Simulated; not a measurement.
## What other settings do to the phonons of MgTiTe3 (built on the sites of a database entry of BaTiO3)

Aim: a phonon run on MgTiTe3 (built on the sites of a database entry of BaTiO3) at the usual settings, then tests of other inputs against it.

Main program and level: unnamed code; DFT PBE+D3(BJ), scalar-relativistic, plane waves, PAW.

The structure was built from a prototype and need not be the compound's stable phase.

## 1. The starting structure

The structure is tetragonal, space group P4mm (No. 99). Conventional cell: a = 5.478 Å, b = 5.478 Å, c = 5.464 Å, α = 90.00°, β = 90.00°, γ = 90.00°. Nearest to Mg lie 4 Te at 2.86 Å. Nearest to Ti lie 6 Te at 2.46 to 3.01 Å. Te has 2 Ti at 2.46 to 3.01 Å nearest. Nearest to Te lie 2 Ti at 2.83 Å and 2 Mg at 2.86 Å. Farther neighbours and most contacts between anions are not listed.

## 2. Linear response at the zone centre

The cell comes from relaxations at this level that are not shown. The zone centre is the only wavevector solved here; it holds the modes that light can see, as far as symmetry allows. No field response is asked, since the mesh shows no gap.

Input file input.yaml:

```yaml
crystal:
  lattice:
    - [5.4777658673, 0.0, 0.0]
    - [0.0, 5.4777658673, 0.0]
    - [0.0, 0.0, 5.4637026632]
  atoms:
    - { symbol: Mg, position: [0.0, 0.0, -0.2305991639] }
    - { symbol: Ti, position: [0.5, 0.5, 0.4898131398] }
    - { symbol: Te, position: [0.5, 0.5, 0.0402955509] }
    - { symbol: Te, position: [0.5, 0.0, 0.6217452365] }
    - { symbol: Te, position: [0.0, 0.5, 0.6217452365] }
kpoints:
  mp_grid: { grid: [8, 8, 8] }
hamiltonian:
  xc: pbe
  dispersion: d3bj
scf:
  occupations: { method: methfessel_paxton, width: 0.2 }
output:
  eigenvalues: true
phonons:
  method: dfpt
```

Started as:

```sh
> dft run input.yaml --threads 8 --pin off --max-ram 14336MiB --backend cpu --events-out ev --progress --plain --runs-dir out
```

Numbers of over 12 decimals in the logs are rounded to 6 here.

Output:

```text
zone centre: on kpoints.mp_grid the ground state, and the responses unless they are solved on pairs of k-points, stand on 125 of the mesh's 512 k-points, reduced under 4 symmetry operations, with k and −k counted as one. Each operation leaves every solved displacement unchanged or reverses it
Engine: dft, aarch64-unknown-linux-gnu
Pseudopotentials: kind: paw
Pseudopotential: Mg, paw, valence charge 10, recommended cutoff 420 eV (normal), Mg.paw
Pseudopotential: Ti, paw, valence charge 12, recommended cutoff 420 eV (normal), Ti.paw
Pseudopotential: Te, paw, valence charge 16, recommended cutoff 420 eV (normal), Te.paw
Functional definition: PBE
  parameter kappa = 0.804
  parameter beta = 0.066725
  exchange = pbe_x(kappa = kappa, mu = beta*pi^2/3)
  correlation = pbe_c(beta = beta)
Crystal: 5 atoms, lattice volume = 163.943 Å³
Basis set: ecut = 420 eV, 3191 PW (Γ), exchange–correlation on 80×80×80 points (8 copies of the dense FFT grid, shifted against one another)
Bands: 42, of which v1, the nominal top of the filled ones, is band 35 counted from 1 (34 counted from 0)
Symmetry: 8 space group operations
k-points: 125 of 512 (irreducible under 4 space group operations, time reversal used)
Non-local potential: Mg, projectors of the file, l = 0: 3, l = 1: 2, l = 2: 1
Non-local potential: Ti, projectors of the file, l = 0: 3, l = 1: 2, l = 2: 3, l = 3: 1
Non-local potential: Te, projectors of the file, l = 0: 2, l = 1: 2, l = 2: 2, l = 3: 2
PAW form: soft (Blöchl's): semilocal exchange-correlation on the pseudo side does not see the compensation charge
PAW one-centre angular grid: Mg, 110 points (default); XC on 64 Gauss nodes
PAW one-centre angular grid: Ti, 590 points (default); XC on 64 Gauss nodes
PAW one-centre angular grid: Te, 590 points (default); XC on 64 Gauss nodes
Initial density: superposition of atomic densities (neutral atoms: chi_scale 0, normalization atom), corrected by the library's trained network
Initial wavefunctions: pseudopotential atomic-orbital guess
Functional: x = pbe(κ = 0.804, μ = 0.219515), c = pbe(β = 0.066725)
SCF iter   1: F=—  HF=-25366.908500 eV  |F-HF|=—  |Δ(HF+E_count)|=         —  Δρ=4.54e-3  dr2=2.54e-2  ethr=1.77e-3  ⟨swp⟩=7.0  Hψ=20757  notcnv=0
preconditioner: auto → none  [metal: Δε(μ)=0.068 eV  Ē_g=6.356 eV  σ=0.200 eV  W_gap=0.28  n_scr=32 (ndim 8)  ℏωp=14.2 eV  f_vac=0.153  D(μ)=1.05/eV (n_scr^D=0)  sad-step TF]
SCF iter   2: F=—  HF=-25366.904446 eV  |F-HF|=—  |Δ(HF+E_count)|=   4.05e-3  S|Δr|=    0.00e0  Δρ=2.39e-3  dr2=8.47e-3  ethr=3.63e-5  ⟨swp⟩=2.2  Hψ=10260  notcnv=0
SCF iter   3: F=—  HF=-25366.918052 eV  |F-HF|=—  |Δ(HF+E_count)|=   1.36e-2  S|Δr|=    0.00e0  Δρ=7.05e-3  dr2=1.69e-1  ethr=1.21e-5  ⟨swp⟩=2.0  Hψ=9641  notcnv=0  recentre
SCF iter   4: F=—  HF=-25366.905020 eV  |F-HF|=—  |Δ(HF+E_count)|=   1.30e-2  S|Δr|=    0.00e0  Δρ=1.63e-3  dr2=8.69e-3  ethr=1.21e-5  ⟨swp⟩=2.0  Hψ=9842  notcnv=0
SCF iter   5: F=—  HF=-25366.904370 eV  |F-HF|=—  |Δ(HF+E_count)|=   6.51e-4  S|Δr|=    0.00e0  Δρ=2.99e-4  dr2=9.15e-5  ethr=1.21e-5  ⟨swp⟩=1.1  Hψ=5256  notcnv=0
SCF iter   6: F=—  HF=-25366.904442 eV  |F-HF|=—  |Δ(HF+E_count)|=   7.20e-5  S|Δr|=    0.00e0  Δρ=6.11e-5  dr2=5.82e-6  ethr=1.31e-7  ⟨swp⟩=2.7  Hψ=9805  notcnv=0
SCF iter   7: F=—  HF=-25366.904442 eV  |F-HF|=—  |Δ(HF+E_count)|=   2.86e-7  S|Δr|=    0.00e0  Δρ=1.76e-5  dr2=5.46e-7  ethr=8.31e-9  ⟨swp⟩=2.3  Hψ=8329  notcnv=0
SCF iter   8: F=—  HF=-25366.904442 eV  |F-HF|=—  |Δ(HF+E_count)|=   2.02e-7  S|Δr|=    0.00e0  Δρ=7.55e-6  dr2=1.83e-7  ethr=7.80e-10  ⟨swp⟩=2.3  Hψ=9188  notcnv=0
SCF iter   9: F=—  HF=-25366.904442 eV  |F-HF|=—  |Δ(HF+E_count)|=   1.37e-8  S|Δr|=    0.00e0  Δρ=1.18e-6  dr2=2.45e-9  ethr=2.61e-10  ⟨swp⟩=2.0  Hψ=6002  notcnv=0
SCF iter  10: F=—  HF=-25366.904442 eV  |F-HF|=—  |Δ(HF+E_count)|=   1.58e-9  S|Δr|=    0.00e0  Δρ=4.78e-7  dr2=6.59e-10  ethr=3.49e-12  ⟨swp⟩=2.0  Hψ=9380  notcnv=0
SCF iter  11: F=—  HF=-25366.904442 eV  |F-HF|=—  |Δ(HF+E_count)|=  1.46e-11  S|Δr|=    0.00e0  Δρ=1.22e-7  dr2=2.00e-11  ethr=1.00e-12  ⟨swp⟩=2.0  Hψ=6447  notcnv=0
SCF iter  12: F=-25366.904442 eV  HF=-25366.904442 eV  |F-HF|=0.00e0  |Δ(HF+E_count)|=  2.91e-11  S|Δr|=    0.00e0  Δρ=4.46e-8  dr2=2.56e-12  ethr=1.00e-12  ⟨swp⟩=8.9  Hψ=25956  notcnv=0
SCF 1 converged in 12 iterations: F = -25366.904442 eV  dr2 = 2.56e-12
  greatest PAW one-centre occupation: 1.000 electrons in one spin orbital (limit 2), on the Mg atom at site 0 (counted from 0), in its partial waves of l = 0
DFPT response loops at Γ: preconditioner auto → none (partly filled bands, converged f_vac=0.155); β = 0.50; Broyden in place of MSR1
SCF converged after 12 iterations
Stability not checked: this state was not tested for a lower state beside it, because cold or Methfessel-Paxton smearing, or corrected tetrahedra, fill the levels in a way that the test cannot read (fill_not_monotonic; see scf.lower_state_search)
Free energy (F): -25366.904442 eV
Harris-Foulkes:  -25366.904442 eV  (|F-HF|=0.00e0)
Internal energy: -25366.912487 eV  (E = F + TS)
E sigma→0 (E₀):  -25366.906453 eV
Entropy (-TS):   0.008045 eV (1.609 meV/atom)
Fermi energy:    7.057950 eV
Step filling:    the computed levels leave a gap of 0.0000 eV = 0.0 smearing widths at the electron count; against every level under it full and every level over it empty, smearing changes F+E_penalty+E_count by +2.878 meV and its σ→0 estimate by +0.867 meV
--- Per-component energies (eV) ---
  E_band       = -1447.167998
  E_kinetic    = 890.353002
  E_local      = -7856.985851  (includes V_loc(G=0)·N_el)
  E_nonlocal   = -825.154220
  E_hartree    = 4079.303202
  E_xc         = -499.148233
  E_vxc        = -471.569471  (∫ρ·V_xc dr)
  E_paw        = -15329.091560  (= ΣΔE_a)
  E_vpaw       = -1342.417441  (= ΣTr[D̂ρ^β])
  E_aug_tail   = -0.000479  (compensation charges beyond the density's cutoff)
  E_ewald      = -5824.441446
  E_disp       = -1.746901  (pairwise vdW)
  E_smearing   = 0.008045  (= −TS)
  E_closure    = 0.000000  (closes the sum)
  Σ components = -25366.904442   (vs F -25366.904442, Δ=0.00e0)
--- Band table (eV; the first three rows and the last of 125) ---
  k-point 0: bands = [... 31 lower, 5.5983, 5.7595, 6.0065, 6.0065, 6.9699, 7.4166, 8.3007, 8.3007, ... 3 higher]
  k-point 1: bands = [... 31 lower, 5.5330, 5.5409, 6.0231, 6.0231, 6.9744, 7.4975, 8.3282, 8.3282, ... 3 higher]
  k-point 2: bands = [... 31 lower, 5.2320, 5.4090, 6.0517, 6.0517, 6.9853, 7.7095, 8.3100, 8.3873, ... 3 higher]
  k-point 124: bands = [... 31 lower, 4.7115, 6.6513, 7.0220, 7.1368, 7.1368, 8.3989, 8.3989, 8.4242, ... 3 higher]
--- Phonons (Γ-DFPT): 9 representative perturbations + reference, on 125 of 512 k-points (Σ response iterations 32) ---
  k mesh reduced under 4 symmetry operations, with k and −k counted as one. Each operation leaves every solved displacement unchanged or reverses it
  ASR residual: 5.168e-5 → 0.000e0 eV/Å²; symmetrization residual: 1.042e-5 eV/Å²
  pairwise dispersion correction: d3bj (s6 = 1.0, s8 = 0.7875, a1 = 0.4289, a2_bohr = 4.4407), with the weights of each atom's references fixed at the reference crystal's, and the forces and stress that the weights' published response gives there kept as a pressure on the atom's counted neighbours (hamiltonian.dispersion)
  ASR residual per site (eV/Å²): 2.74e-5 3.92e-5 5.17e-5 3.68e-6 3.68e-6
  Γ frequencies (cm⁻¹): -41.71 -41.71 0.00 0.00 0.00 35.51 84.73 84.73 89.42 122.03 191.01 191.01 214.68 214.68 315.23
  non-analytic LO–TO correction: not included (Born effective charges unavailable; polar crystals: no LO–TO splitting at Γ)
```

Elapsed: 1.9 min, on 8 threads of Arm Neoverse V2, shared host; peak memory 3 GiB.

The column dr2 measures how far the density is from self-consistency, as an energy; F and HF (Harris–Foulkes) agree once it is small.

Numbers from this step:

| Property | Result |
| --- | --- |
| volume per atom | 32.79 Å³ |
| gap on the k-mesh | 0 eV |
| sum-rule residual before enforcement | 5.17e-5 eV/Å² |
| point group | 4mm |
| highest optical mode at the zone centre (no LO-TO term) | 315.2 cm⁻¹ |
| lowest optical zone-centre mode | -41.71 cm⁻¹ |

Patterns of degenerate modes are one choice out of their space. The modes at Γ (shares of kinetic energy by element, %) (negative means imaginary):

```tsv
mode	frequency (cm⁻¹)	symmetry	Mg %	Ti %	Te %
1	-41.7	E	11	9	81
2	-41.7	E	11	9	81
3	0.0	acoustic	5	11	84
4	0.0	acoustic	5	11	84
5	0.0	acoustic	5	11	84
6	35.5	B1	0	0	100
7	84.7	E	1	21	79
8	84.7	E	1	21	79
9	89.4	A1	6	14	79
10	122.0	A1	88	0	12
11	191.0	E	7	57	35
12	191.0	E	7	57	35
13	214.7	E	76	3	21
14	214.7	E	76	3	21
15	315.2	A1	0	75	25
```

Displacements in mode 2 (-41.7 cm⁻¹), the largest set to 1:
```
Mg1  1.00  0.41  0.00
Ti2 -0.63 -0.26  0.00
Te3 -0.60 -0.25  0.00
Te4  0.97 -0.14  0.00
Te5 -0.33  0.40  0.00
```

Displacements in mode 6 (35.5 cm⁻¹), the largest set to 1:
```
Mg1  0.00  0.00  0.00
Ti2  0.00  0.00  0.00
Te3  0.00  0.00  0.00
Te4  0.00  0.00 -1.00
Te5  0.00  0.00  1.00
```

Before it was imposed, the acoustic sum rule was missed by 5.2e-5 eV/Å². Small misses are needed for a sound result but don't prove that mesh and cutoff are converged. The lowest optical mode is imaginary, 41.7i cm⁻¹, so the energy falls along it.

## 3. Test: a smaller cell

The change under test: a smaller cell. A smaller cell should stiffen most modes. Against the base run the input also has a 2×2×2 q mesh and a cap on SCF iterations.

Changes to input.yaml since step 2:

```diff
@@ -2,5 +2,5 @@
   lattice:
-    - [5.4777658673, 0.0, 0.0]
-    - [0.0, 5.4777658673, 0.0]
-    - [0.0, 0.0, 5.4637026632]
+    - [5.203877574, 0.0, 0.0]
+    - [0.0, 5.203877574, 0.0]
+    - [0.0, 0.0, 5.19051753]
   atoms:
@@ -18,2 +18,3 @@
   occupations: { method: methfessel_paxton, width: 0.2 }
+  max_iter: 80
 output:
@@ -22 +23,9 @@
   method: dfpt
+  qmesh: [2, 2, 2]
+  temperatures: { t_max: 1000, t_step: 50 }
+  qpath:
+    path:
+      - [[0.0, 0.0, 0.0], [0.0, 0.5, 0.0], [0.5, 0.5, 0.0], [0.0, 0.0, 0.0], [0.0, 0.0, 0.5], [0.0, 0.5, 0.5], [0.5, 0.5, 0.5], [0.0, 0.0, 0.5]]
+      - [[0.0, 0.5, 0.0], [0.0, 0.5, 0.5]]
+      - [[0.5, 0.5, 0.0], [0.5, 0.5, 0.5]]
+    npoints: 10
```

Output:

```text
Warning: phonons: the dynamical matrix that this run interpolates holds no multipole term above the dipole-dipole one, and a site of this crystal is no centre of inversion, so its interpolated transverse optical and acoustic branches and sound speeds can stay off near Gamma, and the density of states and the thermodynamics with them. What a run solves at a wave vector of phonons.qpoints, Gamma apart, where the deck admits one, is free of this, and under fd what a larger phonons.supercell samples
[...]
Crystal: 5 atoms, lattice volume = 140.561 Å³
Basis set: ecut = 420 eV, 2777 PW (Γ), exchange–correlation on 72×72×72 points (8 copies of the dense FFT grid, shifted against one another)
Bands: 42, of which v1, the nominal top of the filled ones, is band 35 counted from 1 (34 counted from 0)
Symmetry: 8 space group operations
k-points: 75 of 512 (time reversal used)
[...]
SCF iter   1: F=—  HF=-25366.297660 eV  |F-HF|=—  |Δ(HF+E_count)|=         —  Δρ=4.73e-3  dr2=2.32e-2  ethr=1.77e-3  ⟨swp⟩=6.8  Hψ=12613  notcnv=0
[...]
SCF iter  11: F=-25366.293418 eV  HF=-25366.293418 eV  |F-HF|=3.64e-12  |Δ(HF+E_count)|=  5.46e-11  S|Δr|=    0.00e0  Δρ=4.88e-8  dr2=3.66e-12  ethr=1.00e-12  ⟨swp⟩=10.7  Hψ=16249  notcnv=0
SCF 1 converged in 11 iterations: F = -25366.293418 eV  dr2 = 3.66e-12
[...]
iter 1 solved again at ethr=2.85e-7 eV; its pass at ethr=3.10e-3 eV (dr2=1.99e-4 eV) is discarded
SCF iter   1: F=—  HF=-25366.293426 eV  |F-HF|=—  |Δ(HF+E_count)|=         —  Δρ=8.58e-7  dr2=7.60e-10  ethr=2.85e-7  ⟨swp⟩=3.3  Hψ=21877  notcnv=0
eigensolver tolerance schedule: the retry pair's looser diagonalisation over-reported the residual by 262502.92 of it (diagonalisation noise at an unbounded share of the residual, at the tolerance the schedule requests for it); recorded, not acted on — ethr = c·dr2/N_el stays at c = 1.0e-1
[...]
SCF iter   2: F=—  HF=-25366.293418 eV  |F-HF|=—  |Δ(HF+E_count)|=   7.77e-6  S|Δr|=    0.00e0  Δρ=1.40e-6  dr2=2.64e-9  ethr=1.09e-12  ⟨swp⟩=4.1  Hψ=10795  notcnv=0
[...]
SCF iter   7: F=-25366.293418 eV  HF=-25366.293418 eV  |F-HF|=3.64e-12  |Δ(HF+E_count)|=  1.09e-11  S|Δr|=    0.00e0  Δρ=2.06e-8  dr2=4.39e-13  ethr=1.00e-12  ⟨swp⟩=2.4  Hψ=9357  notcnv=0
SCF 2 converged in 7 iterations: F = -25366.293418 eV  dr2 = 4.39e-13
phonons: the bands overlap, so this run is a metal and interpolates without the dipole-dipole term. If the crystal is really an insulator or semiconductor, its LO-TO splitting is missing
NSCF: frozen V_eff on 75 k-points
[...]
DFPT response loops at q = (0, 0, 0) (fractional): preconditioner auto → Kerker (q_TF=auto, 2.429 Å⁻¹) (partly filled bands, converged f_vac=0.126); β = 1.00, the filter's whole step (`scf.mixing.beta` (0.50) is not read by the response loops under this deck's `scf.mixing.preconditioner`; to damp them name `kerker` or `kerker_dos`, under which they read `scf.mixing.beta`, and type it under 1.00, their step now; both keys bind the ground state too); Broyden in place of MSR1
[...]
SCF converged after 11 iterations
[...]
Free energy (F): -25366.293418 eV
[...]
Internal energy: -25366.297454 eV  (E = F + TS)
E sigma→0 (E₀):  -25366.294427 eV
Entropy (-TS):   0.004035 eV (0.807 meV/atom)
Fermi energy:    8.976282 eV
[...]
--- Band table (eV; the first three rows and the last of 75) ---
  k-point 0: bands = [... 31 lower, 7.3145, 7.6829, 7.7873, 7.7873, 8.7757, 9.5473, 10.4482, 10.4482, ... 3 higher]
  k-point 1: bands = [... 31 lower, 7.2318, 7.4433, 7.8560, 7.8560, 8.7828, 9.6442, 10.4856, 10.4856, ... 3 higher]
  k-point 2: bands = [... 31 lower, 6.8452, 7.0448, 7.9553, 7.9553, 8.8003, 9.9151, 10.5676, 10.5676, ... 3 higher]
  k-point 74: bands = [... 31 lower, 6.3793, 8.6997, 8.7130, 9.1833, 9.1833, 10.4078, 10.6411, 10.6411, ... 3 higher]
--- Phonons (Γ-DFPT): 9 representative perturbations + reference (Σ response iterations 32) ---
  ASR residual: 5.144e-5 → 0.000e0 eV/Å²; symmetrization residual: 1.237e-5 eV/Å²
[...]
ASR residual per site (eV/Å²): 3.21e-5 8.23e-6 5.14e-5 3.06e-5 3.06e-5
[...]
--- Phonons (arbitrary-q DFPT): 6 irreducible q on the 2×2×2 mesh ---
  q = [0.0000, 0.0000, 0.0000] (star 1, of the zone-centre solve; hermiticity 1.03e-6, symmetrization 4.95e-12): -70.76 -70.76 -0.00 -0.00 0.00 23.06 82.18 82.18 96.04 107.18 263.81 263.81 299.34 299.34 416.55
  q = [0.0000, 0.0000, -0.5000] (star 1, 9 solved perturbations in 975 linear systems a pass and spin channel, the states on 125 of 512 k-point pairs; hermiticity 2.06e-4, symmetrization 3.75e-5): -47.31 -47.31 -12.50 -12.50 14.01 54.44 71.21 71.21 117.40 169.03 269.58 269.58 301.33 301.33 403.84
  q = [0.0000, -0.5000, 0.0000] (star 2, 15 solved perturbations on 125 of 512 k-point pairs; hermiticity 1.12e-6, symmetrization 1.38e-8): -32.26 -26.63 11.54 49.24 52.73 68.86 83.19 91.74 158.00 179.55 227.89 265.06 282.81 302.62 423.14
[...]
sum rule: each row above includes the acoustic sum rule's correction from the zone centre's row sums; it moved no ω² by more than (0.60 cm⁻¹)²
  mesh force constants: q→R imaginary residual 3.48e-18; ASR residual 5.144e-5 → 0.000e0 eV/Å²; symmetrization residual 2.487e-14 eV/Å²
  interpolated dispersion: 93 rows × 15 modes
  density of states and harmonic sums: on the 12×12×12 q-mesh, interpolated from the force constants of a 2×2×2 supercell (no non-analytic term)
  largest difference from the sums on the solved wave vectors: F 9.95e-2 eV, S 1.38e-4 and C_V 3.94e-5 eV/K
  zero-point energy: 0.138222 eV/cell   skipped modes (ω ≤ 0): 435, of them read as no rigid motion or as one in doubt: 432 (2.171e0 modes/cell left out, lowest -70.76 cm⁻¹)   left out of the sums: 1.45e-1 of the cell's modes: C_V's classical limit lies that fraction below 3 k_B per atom; for a crystal, a wire or a layer, F and S can be off by more, and a phonons.interpolated_qmesh denser along its periods is the remedy for the sampling
```

Wall time 10 min (8 threads); peak memory 2.3 GiB.

The run finished. A setting was moved off its sound value on purpose, so it serves as a test and not as the result.

The fault put into the input: a cell 5 % too short on each side.

(Continued in part 2 of 2.)

[Logs are printed without paths, hosts, clocks, repeated set-up lines and the standing remarks that a program may print on its own settings, such as how far it seeks lower states.]

[Hosts, paths, dates, database ids (printed as entryN), source tags and the programs' standing remarks are cut or masked in the printed files.]
